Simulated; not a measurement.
# What other settings do to the phonons of HfCdS3 (model cell, started as cubic perovskite with Hf in the octahedra)

Which inputs matter for the phonons of HfCdS3 (model cell, started as cubic perovskite with Hf in the octahedra), and which break the run?

Calculated with an electronic-structure code; DFT PBEsol, scalar-relativistic, plane waves, PAW; PAW set soft_1.

The structure was built from a prototype and need not be the compound's stable phase.

## 1. Set-up

Symmetry: Pm-3m, No. 221, cubic system. Conventional cell: a = 4.884 Å, b = 4.884 Å, c = 4.884 Å, α = 90.00°, β = 90.00°, γ = 90.00°. Nearest to Cd lie 12 S at 3.45 Å. Nearest to Hf lie 6 S at 2.44 Å. Nearest to S lie 2 Hf at 2.44 Å. Farther neighbours and most contacts between anions are not listed.

## 2. Modes at Γ

The cell comes from relaxations at this level that are not shown. The zone centre comes first: it holds the modes that light can see, as far as symmetry allows. No field response is asked, since the mesh shows no gap.

Input file input.yaml:

```yaml
crystal:
  lattice:
    - [4.883728423, 0.0, 0.0]
    - [0.0, 4.883728423, 0.0]
    - [0.0, 0.0, 4.883728423]
  atoms:
    - { symbol: Cd, position: [0.0, 0.0, 0.0] }
    - { symbol: Hf, position: [0.5, 0.5, 0.5] }
    - { symbol: S, position: [0.5, 0.5, 0.0] }
    - { symbol: S, position: [0.5, 0.0, 0.5] }
    - { symbol: S, position: [0.0, 0.5, 0.5] }
kpoints:
  mp_grid: { grid: [8, 8, 8] }
hamiltonian:
  xc: pbesol
  pseudopotentials: { kind: paw, paw: { folder: soft_1 }, xc_functional: pbe }
scf:
  occupations: { method: methfessel_paxton, width: 0.2 }
output:
  eigenvalues: true
phonons:
  method: dfpt
```

Command:

```
dft run input.yaml --threads 4 --pin off --max-ram 16384MiB --backend cpu --events-out ev --progress --plain --runs-dir out
```

Numbers of over 12 decimals in the logs are rounded to 6 here.

Log:

```text
zone centre: on kpoints.mp_grid the ground state, and the responses unless they are solved on pairs of k-points, stand on 125 of the mesh's 512 k-points, reduced under 8 symmetry operations, with k and −k counted as one. Each operation leaves every solved displacement unchanged or reverses it
Engine: dft, aarch64-unknown-linux-gnu
Pseudopotentials: kind: paw
Pseudopotential: Cd, paw, valence charge 20, recommended cutoff 420 eV (normal), soft_1/Cd.paw
Pseudopotential: Hf, paw, valence charge 26, recommended cutoff 420 eV (normal), soft_1/Hf.paw
Pseudopotential: S, paw, valence charge 6, recommended cutoff 420 eV (normal), soft_1/S.paw
Functional definition: PBEsol
  exchange = pbesol_x
  correlation = pbesol_c
Crystal: 5 atoms, lattice volume = 116.481 Å³
Basis set: ecut = 420 eV, 2301 PW (Γ), exchange–correlation on 72×72×72 points (8 copies of the dense FFT grid, shifted against one another)
Bands: 39, of which v1, the nominal top of the filled ones, is band 32 counted from 1 (31 counted from 0)
Symmetry: 48 space group operations
k-points: 125 of 512 (irreducible under 8 space group operations)
Non-local potential: Cd, projectors of the file, l = 0: 3, l = 1: 2, l = 2: 2, l = 3: 1
Non-local potential: Hf, projectors of the file, l = 0: 3, l = 1: 2, l = 2: 2, l = 3: 3
Non-local potential: S, projectors of the file, l = 0: 2, l = 1: 2, l = 2: 1
PAW form: soft (Blöchl's): semilocal exchange-correlation on the pseudo side does not see the compensation charge
PAW frozen core: Cd, regenerated for the run's functional, and the local potential with it (the file was generated under x = pbe(κ = 0.804, μ = 0.219515), c = pbe(β = 0.066725))
PAW frozen core: Hf, regenerated for the run's functional, and the local potential with it (the file was generated under x = pbe(κ = 0.804, μ = 0.219515), c = pbe(β = 0.066725))
PAW frozen core: S, regenerated for the run's functional, and the local potential with it (the file was generated under x = pbe(κ = 0.804, μ = 0.219515), c = pbe(β = 0.066725))
PAW one-centre angular grid: Cd, 590 points (default); XC on 64 Gauss nodes
PAW one-centre angular grid: Hf, 590 points (default); XC on 64 Gauss nodes
PAW one-centre angular grid: S, 110 points (default); XC on 64 Gauss nodes
Initial density: superposition of atomic densities (chi_scale 0.1, normalization cell, long waves kept (reshape's long-wave potential 0.00 eV rms))
Initial wavefunctions: pseudopotential atomic-orbital guess
Functional: x = pbesol(κ = 0.804, μ = 0.123457), c = pbesol(β = 0.046)
SCF iter   1: F=—  HF=-26442.508926 eV  |F-HF|=—  |Δ(HF+E_count)|=         —  Δρ=5.07e-2  dr2=7.57e0  ethr=3.10e-3  ⟨swp⟩=6.4  Hψ=20160  notcnv=0
preconditioner: auto → Kerker (q_TF=auto, 2.469 Å⁻¹)  [metal: Δε(μ)=0.045 eV  Ē_g=11.478 eV  σ=0.200 eV  W_gap=0.19  n_scr=26 (ndim 8)  ℏωp=23.8 eV  f_vac=0.006  D(μ)=2.62/eV (n_scr^D=18)]
SCF iter   2: F=—  HF=-26441.421288 eV  |F-HF|=—  |Δ(HF+E_count)|=    1.09e0  S|Δr|=    0.00e0  Δρ=2.90e-2  dr2=3.08e0  ethr=3.10e-3  ⟨swp⟩=2.9  Hψ=9798  notcnv=0  defer=158
SCF iter   3: F=—  HF=-26440.836704 eV  |F-HF|=—  |Δ(HF+E_count)|=   5.85e-1  S|Δr|=    0.00e0  Δρ=1.03e-2  dr2=4.17e-1  ethr=3.10e-3  ⟨swp⟩=2.6  Hψ=10249  notcnv=0  defer=149
SCF iter   4: F=—  HF=-26440.597976 eV  |F-HF|=—  |Δ(HF+E_count)|=   2.39e-1  S|Δr|=    0.00e0  Δρ=6.16e-3  dr2=1.06e-1  ethr=6.52e-4  ⟨swp⟩=2.2  Hψ=10017  notcnv=0  defer=161
SCF iter   5: F=—  HF=-26440.573810 eV  |F-HF|=—  |Δ(HF+E_count)|=   2.42e-2  S|Δr|=    0.00e0  Δρ=1.50e-3  dr2=3.07e-3  ethr=1.66e-4  ⟨swp⟩=2.0  Hψ=5841  notcnv=0  defer=161
SCF iter   6: F=—  HF=-26440.573907 eV  |F-HF|=—  |Δ(HF+E_count)|=   9.64e-5  S|Δr|=    0.00e0  Δρ=5.88e-4  dr2=3.95e-4  ethr=4.80e-6  ⟨swp⟩=2.0  Hψ=8731  notcnv=0  defer=161
SCF iter   7: F=—  HF=-26440.574068 eV  |F-HF|=—  |Δ(HF+E_count)|=   1.61e-4  S|Δr|=    0.00e0  Δρ=3.20e-4  dr2=1.76e-4  ethr=6.17e-7  ⟨swp⟩=2.1  Hψ=8524  notcnv=0  defer=161
SCF iter   8: F=—  HF=-26440.574043 eV  |F-HF|=—  |Δ(HF+E_count)|=   2.47e-5  S|Δr|=    0.00e0  Δρ=9.19e-5  dr2=1.81e-5  ethr=2.76e-7  ⟨swp⟩=2.0  Hψ=8199  notcnv=0  defer=161
SCF iter   9: F=—  HF=-26440.574042 eV  |F-HF|=—  |Δ(HF+E_count)|=   4.12e-7  S|Δr|=    0.00e0  Δρ=2.84e-5  dr2=1.50e-6  ethr=2.83e-8  ⟨swp⟩=2.0  Hψ=8073  notcnv=0  defer=161
SCF iter  10: F=—  HF=-26440.574053 eV  |F-HF|=—  |Δ(HF+E_count)|=   1.07e-5  S|Δr|=    0.00e0  Δρ=7.42e-6  dr2=1.06e-7  ethr=2.34e-9  ⟨swp⟩=2.0  Hψ=5722  notcnv=0  defer=161
SCF iter  11: F=—  HF=-26440.574053 eV  |F-HF|=—  |Δ(HF+E_count)|=   1.55e-8  S|Δr|=    0.00e0  Δρ=2.01e-6  dr2=6.69e-9  ethr=1.65e-10  ⟨swp⟩=2.1  Hψ=6857  notcnv=0  defer=161
SCF iter  12: F=—  HF=-26440.574053 eV  |F-HF|=—  |Δ(HF+E_count)|=  5.06e-10  S|Δr|=    0.00e0  Δρ=4.83e-7  dr2=2.57e-10  ethr=1.04e-11  ⟨swp⟩=2.0  Hψ=7280  notcnv=0  defer=161
SCF iter  13: F=—  HF=-26440.574053 eV  |F-HF|=—  |Δ(HF+E_count)|=  1.27e-10  S|Δr|=    0.00e0  Δρ=9.37e-8  dr2=7.76e-12  ethr=1.00e-12  ⟨swp⟩=12.4  Hψ=32523  notcnv=0
SCF iter  14: F=-26440.574053 eV  HF=-26440.574053 eV  |F-HF|=0.00e0  |Δ(HF+E_count)|=    0.00e0  S|Δr|=    0.00e0  Δρ=3.31e-8  dr2=1.62e-12  ethr=1.00e-12  ⟨swp⟩=5.6  Hψ=20874  notcnv=0
SCF 1 converged in 14 iterations: F = -26440.574053 eV  dr2 = 1.62e-12
  greatest PAW one-centre occupation: 1.000 electrons in one spin orbital (limit 2), on the Cd atom at site 0 (counted from 0), in its partial waves of l = 0
DFPT response loops at Γ: preconditioner auto → Kerker (q_TF=auto, 2.469 Å⁻¹) (partly filled bands, converged f_vac=0.015); β = 1.00, the filter's whole step (`scf.mixing.beta` (0.50) is not read by the response loops under this deck's `scf.mixing.preconditioner`; to damp them name `kerker` or `kerker_dos`, under which they read `scf.mixing.beta`, and type it under 1.00, their step now; both keys bind the ground state too); Broyden in place of MSR1
SCF converged after 14 iterations
Stability not checked: this state was not tested for a lower state beside it, because cold or Methfessel-Paxton smearing, or corrected tetrahedra, fill the levels in a way that the test cannot read (fill_not_monotonic; see scf.lower_state_search)
Free energy (F): -26440.574053 eV
Harris-Foulkes:  -26440.574053 eV  (|F-HF|=0.00e0)
Internal energy: -26440.564385 eV  (E = F + TS)
E sigma→0 (E₀):  -26440.571636 eV
Entropy (-TS):   -0.009668 eV (-1.934 meV/atom)
Fermi energy:    8.091069 eV
--- Per-component energies (eV) ---
  E_band       = -734.916610
  E_kinetic    = 1162.971224
  E_local      = -12586.451498  (includes V_loc(G=0)·N_el)
  E_nonlocal   = 296.972635
  E_hartree    = 5869.836279
  E_xc         = -680.903449
  E_vxc        = -693.684842  (∫ρ·V_xc dr)
  E_paw        = -13386.504434  (= ΣΔE_a)
  E_vpaw       = -654.396998  (= ΣTr[D̂ρ^β])
  E_aug_tail   = 0.000420  (compensation charges beyond the density's cutoff)
  E_ewald      = -7118.264427
  E_core_change = 1.778865  (= ΣΔE_core)
  E_smearing   = -0.009668  (= −TS)
  E_closure    = -0.000000  (closes the sum)
  Σ components = -26440.574053   (vs F -26440.574053, Δ=0.00e0)
--- Band table (eV; the first three rows and the last of 125) ---
  k-point 0: bands = [... 28 lower, 7.0581, 7.0581, 7.6716, 7.6716, 7.6716, 9.0414, 9.0414, 9.0414, ... 3 higher]
  k-point 1: bands = [... 28 lower, 6.8270, 7.0025, 7.5600, 7.5600, 7.5978, 9.0498, 9.5374, 9.5374, ... 3 higher]
  k-point 2: bands = [... 28 lower, 6.3080, 6.8761, 7.5372, 7.5372, 8.1784, 9.0702, 10.4838, 10.4838, ... 3 higher]
  k-point 124: bands = [... 28 lower, 4.1828, 6.6121, 8.3364, 8.3364, 8.3364, 12.2681, 12.2681, 12.2681, ... 3 higher]
--- Phonons (Γ-DFPT): 4 representative perturbations + reference, on 125 of 512 k-points (Σ response iterations 12) ---
  k mesh reduced under 8 symmetry operations, with k and −k counted as one. Each operation leaves every solved displacement unchanged or reverses it
  ASR residual: 3.830e-5 → 0.000e0 eV/Å²; symmetrization residual: 3.365e-6 eV/Å²
  ASR residual per site (eV/Å²): 3.83e-5 8.54e-6 7.13e-6 7.13e-6 7.13e-6
  Γ frequencies (cm⁻¹): -134.87 -134.87 -134.87 -112.33 -112.33 -112.33 -41.86 -41.86 -41.86 0.00 0.00 0.00 364.46 364.46 364.46
  non-analytic LO–TO correction: not included (Born effective charges unavailable; polar crystals: no LO–TO splitting at Γ)
```

It took 68 s on 4 threads of Arm Neoverse V2, shared host; peak memory 1.9 GiB.

In the SCF lines HF is the Harris–Foulkes energy and dr2 the Hartree energy of the density residual, in eV; the loop may stop once dr2 is under the threshold and the program's other checks hold. Hψ counts applications of the Hamiltonian.

Numbers from this step:

```
volume per atom                                         : 23.30 Å³
gap on the k-mesh                                       : 0 eV
sum-rule residual before enforcement                    : 3.83e-5 eV/Å²
point group                                             : m-3m
highest optical mode at the zone centre (no LO-TO term) : 364.5 cm⁻¹
lowest optical zone-centre mode                         : -134.9 cm⁻¹
```

Patterns of degenerate modes are one choice out of their space. The modes at Γ (shares of kinetic energy by element, %) (negative means imaginary):

| mode | frequency (cm⁻¹) | symmetry | Cd % | Hf % | S % |
| --- | --- | --- | --- | --- | --- |
| 1 | -134.9 | T2u | 0 | 0 | 100 |
| 2 | -134.9 | T2u | 0 | 0 | 100 |
| 3 | -134.9 | T2u | 0 | 0 | 100 |
| 4 | -112.3 | T1u | 25 | 3 | 72 |
| 5 | -112.3 | T1u | 25 | 3 | 72 |
| 6 | -112.3 | T1u | 25 | 3 | 72 |
| 7 | -41.9 | T1u | 46 | 45 | 9 |
| 8 | -41.9 | T1u | 46 | 45 | 9 |
| 9 | -41.9 | T1u | 46 | 45 | 9 |
| 10 | 0.0 | acoustic | 29 | 46 | 25 |
| 11 | 0.0 | acoustic | 29 | 46 | 25 |
| 12 | 0.0 | acoustic | 29 | 46 | 25 |
| 13 | 364.5 | T1u | 0 | 6 | 94 |
| 14 | 364.5 | T1u | 0 | 6 | 94 |
| 15 | 364.5 | T1u | 0 | 6 | 94 |

Displacements in mode 3 (-134.9 cm⁻¹), the largest set to 1:
```
Cd1  0.00  0.00  0.00
Hf2  0.00  0.00  0.00
S3   0.01 -0.04  0.00
S4  -0.01  0.00  1.00
S5   0.00  0.04 -1.00
```

Displacements in mode 6 (-112.3 cm⁻¹), the largest set to 1:
```
Cd1  0.00 -0.01 -0.45
Hf2  0.00  0.00 -0.13
S3   0.00  0.02  0.30
S4   0.00  0.01  1.00
S5   0.00  0.02  1.00
```

Before it was imposed, the acoustic sum rule was missed by 3.8e-5 eV/Å². Small misses are needed for a sound result but don't prove that mesh and cutoff are converged. The lowest optical mode is imaginary, 134.9i cm⁻¹, so the energy falls along it.

## 3. The dispersion

Stability and thermal properties need the whole zone. Linear response on a 2×2×2 q mesh gives force constants as far as a supercell of that size would.

input.yaml: that of step 2 with these lines changed.

```diff
@@ -22 +22,8 @@
   method: dfpt
+  qmesh: [2, 2, 2]
+  temperatures: { t_max: 1000, t_step: 50 }
+  qpath:
+    path:
+      - [[0.0, 0.0, 0.0], [0.0, 0.5, 0.0], [0.5, 0.5, 0.0], [0.0, 0.0, 0.0], [0.5, 0.5, 0.5], [0.0, 0.5, 0.0]]
+      - [[0.5, 0.5, 0.5], [0.5, 0.5, 0.0]]
+    npoints: 10
```

Log:

```text
[...]
Crystal: 5 atoms, lattice volume = 116.481 Å³
Basis set: ecut = 420 eV, 2301 PW (Γ), exchange–correlation on 72×72×72 points (8 copies of the dense FFT grid, shifted against one another)
Bands: 39, of which v1, the nominal top of the filled ones, is band 32 counted from 1 (31 counted from 0)
Symmetry: 48 space group operations
k-points: 35 of 512
[...]
SCF iter   1: F=—  HF=-26442.509000 eV  |F-HF|=—  |Δ(HF+E_count)|=         —  Δρ=5.07e-2  dr2=7.57e0  ethr=3.10e-3  ⟨swp⟩=6.4  Hψ=5631  notcnv=0
[...]
SCF iter  14: F=-26440.574053 eV  HF=-26440.574053 eV  |F-HF|=7.28e-12  |Δ(HF+E_count)|=  7.28e-12  S|Δr|=    0.00e0  Δρ=3.33e-8  dr2=1.66e-12  ethr=1.00e-12  ⟨swp⟩=5.6  Hψ=5837  notcnv=0
SCF 1 converged in 14 iterations: F = -26440.574053 eV  dr2 = 1.66e-12
[...]
iter 1 solved again at ethr=7.52e-7 eV; its pass at ethr=3.10e-3 eV (dr2=4.81e-4 eV) is discarded
SCF iter   1: F=—  HF=-26440.574046 eV  |F-HF|=—  |Δ(HF+E_count)|=         —  Δρ=1.78e-6  dr2=5.16e-9  ethr=7.52e-7  ⟨swp⟩=3.7  Hψ=9038  notcnv=0
eigensolver tolerance schedule: the retry pair's looser diagonalisation over-reported the residual by 93321.64 of it (diagonalisation noise at an unbounded share of the residual, at the tolerance the schedule requests for it); recorded, not acted on — ethr = c·dr2/N_el stays at c = 1.0e-1
[...]
SCF iter   2: F=—  HF=-26440.574053 eV  |F-HF|=—  |Δ(HF+E_count)|=   6.98e-6  S|Δr|=    0.00e0  Δρ=3.00e-6  dr2=1.71e-8  ethr=8.06e-12  ⟨swp⟩=4.6  Hψ=4147  notcnv=0
[...]
SCF iter   8: F=-26440.574053 eV  HF=-26440.574053 eV  |F-HF|=7.28e-12  |Δ(HF+E_count)|=  7.28e-12  S|Δr|=    0.00e0  Δρ=3.72e-8  dr2=2.25e-12  ethr=1.00e-12  ⟨swp⟩=2.1  Hψ=3667  notcnv=0
SCF 2 converged in 8 iterations: F = -26440.574053 eV  dr2 = 2.25e-12
phonons: the bands overlap, so this run is a metal and interpolates without the dipole-dipole term. If the crystal is really an insulator or semiconductor, its LO-TO splitting is missing
NSCF: frozen V_eff on 35 k-points
[...]
DFPT response loops at q = (0, 0, 0) (fractional): preconditioner auto → Kerker (q_TF=auto, 2.469 Å⁻¹) (partly filled bands, converged f_vac=0.015); β = 1.00, the filter's whole step (`scf.mixing.beta` (0.50) is not read by the response loops under this deck's `scf.mixing.preconditioner`; to damp them name `kerker` or `kerker_dos`, under which they read `scf.mixing.beta`, and type it under 1.00, their step now; both keys bind the ground state too); Broyden in place of MSR1
[...]
SCF converged after 14 iterations
[...]
Free energy (F): -26440.574053 eV
[...]
Internal energy: -26440.564385 eV  (E = F + TS)
E sigma→0 (E₀):  -26440.571636 eV
Entropy (-TS):   -0.009668 eV (-1.934 meV/atom)
Fermi energy:    8.091069 eV
[...]
--- Band table (eV; the first three rows and the last of 35) ---
  k-point 0: bands = [... 28 lower, 7.0581, 7.0581, 7.6716, 7.6716, 7.6716, 9.0414, 9.0414, 9.0414, ... 3 higher]
  k-point 1: bands = [... 28 lower, 6.8270, 7.0025, 7.5600, 7.5600, 7.5978, 9.0498, 9.5374, 9.5374, ... 3 higher]
  k-point 2: bands = [... 28 lower, 6.3080, 6.8761, 7.5372, 7.5372, 8.1784, 9.0702, 10.4838, 10.4838, ... 3 higher]
  k-point 34: bands = [... 28 lower, 4.1828, 6.6121, 8.3364, 8.3364, 8.3364, 12.2681, 12.2681, 12.2681, ... 3 higher]
--- Phonons (Γ-DFPT): 4 representative perturbations + reference (Σ response iterations 12) ---
  ASR residual: 3.361e-5 → 0.000e0 eV/Å²; symmetrization residual: 3.209e-6 eV/Å²
  ASR residual per site (eV/Å²): 3.36e-5 1.16e-5 7.76e-6 7.76e-6 7.76e-6
[...]
--- Phonons (arbitrary-q DFPT): 4 irreducible q on the 2×2×2 mesh ---
  q = [0.0000, 0.0000, 0.0000] (star 1, of the zone-centre solve; hermiticity 4.70e-7, symmetrization 1.39e-11): -134.87 -134.87 -134.87 -112.33 -112.33 -112.33 -41.86 -41.86 -41.86 -0.00 0.00 0.00 364.46 364.46 364.46
  q = [0.0000, 0.0000, -0.5000] (star 3, 9 solved perturbations in 975 linear systems a pass and spin channel, the states on 125 of 512 k-point pairs; hermiticity 7.49e-7, symmetrization 4.62e-13): -127.52 -113.20 -113.20 -70.81 -70.81 -53.15 -30.68 -30.68 -6.30 58.32 58.32 146.08 366.59 366.59 426.37
[...]
sum rule: each row above includes the acoustic sum rule's correction from the zone centre's row sums; it moved no ω² by more than (0.29 cm⁻¹)²
  mesh force constants: q→R imaginary residual 2.80e-18; ASR residual 3.361e-5 → 0.000e0 eV/Å²; symmetrization residual 8.882e-15 eV/Å²
  interpolated dispersion: 62 rows × 15 modes
  density of states and harmonic sums: on the 14×14×14 q-mesh, interpolated from the force constants of a 2×2×2 supercell (no non-analytic term)
  largest difference from the sums on the solved wave vectors: F 1.28e-1 eV, S 1.90e-4 and C_V 6.18e-5 eV/K
  zero-point energy: 0.103726 eV/cell   skipped modes (ω ≤ 0): 830, of them read as no rigid motion or as one in doubt: 827 (6.782e0 modes/cell left out, lowest -192.07 cm⁻¹)   left out of the sums: 4.52e-1 of the cell's modes: C_V's classical limit lies that fraction below 3 k_B per atom; for a crystal, a wire or a layer, F and S can be off by more, and a phonons.interpolated_qmesh denser along its periods is the remedy for the sampling
```

Elapsed: 5.2 min, on 4 threads; peak memory 1.6 GiB; 20 min of CPU time.

This step gave:

* sum-rule residual before enforcement: 3.36e-5 eV/Å²
* lowest frequency on the path: -192.1 cm⁻¹
* highest frequency on the path or at a solved wavevector: 476.4 cm⁻¹
* lowest mode on the q mesh (acoustic modes at Γ apart): -192.1 cm⁻¹

Frequencies (cm⁻¹) solved at each irreducible wavevector; negative means imaginary. Frequencies by wavevector, by row:

| q in reciprocal lattice units | star | mode 1 | mode 2 | mode 3 | mode 4 | mode 13 | mode 14 | mode 15 |
| --- | --- | --- | --- | --- | --- | --- | --- | --- |
| 0 0 0 | 1 | -134.9 | -134.9 | -134.9 | -112.3 | 364.5 | 364.5 | 364.5 |
| 0 0 -0.5 | 3 | -127.5 | -113.2 | -113.2 | -70.8 | 366.6 | 366.6 | 426.4 |
| 0 -0.5 -0.5 | 3 | -192.1 | -96.3 | -96.3 | -64.2 | 369.7 | 379.5 | 456.5 |
| -0.5 -0.5 -0.5 | 1 | -188.8 | -188.8 | -188.8 | -64.7 | 377.6 | 377.6 | 476.4 |

Symmetry leaves 4 wavevectors to solve. The lowest mode among them, the acoustic zeros apart, lies at q = (0, -0.5, -0.5) and is imaginary, 192.1i cm⁻¹, so the energy falls along it.

(Continued in part 2 of 2.)

[Logs are printed without paths, hosts, clocks, repeated set-up lines and the standing remarks that a program may print on its own settings, such as how far it seeks lower states.]

[Hosts, paths, dates, database ids (printed as entryN), source tags and the programs' standing remarks are cut or masked in the printed files.]
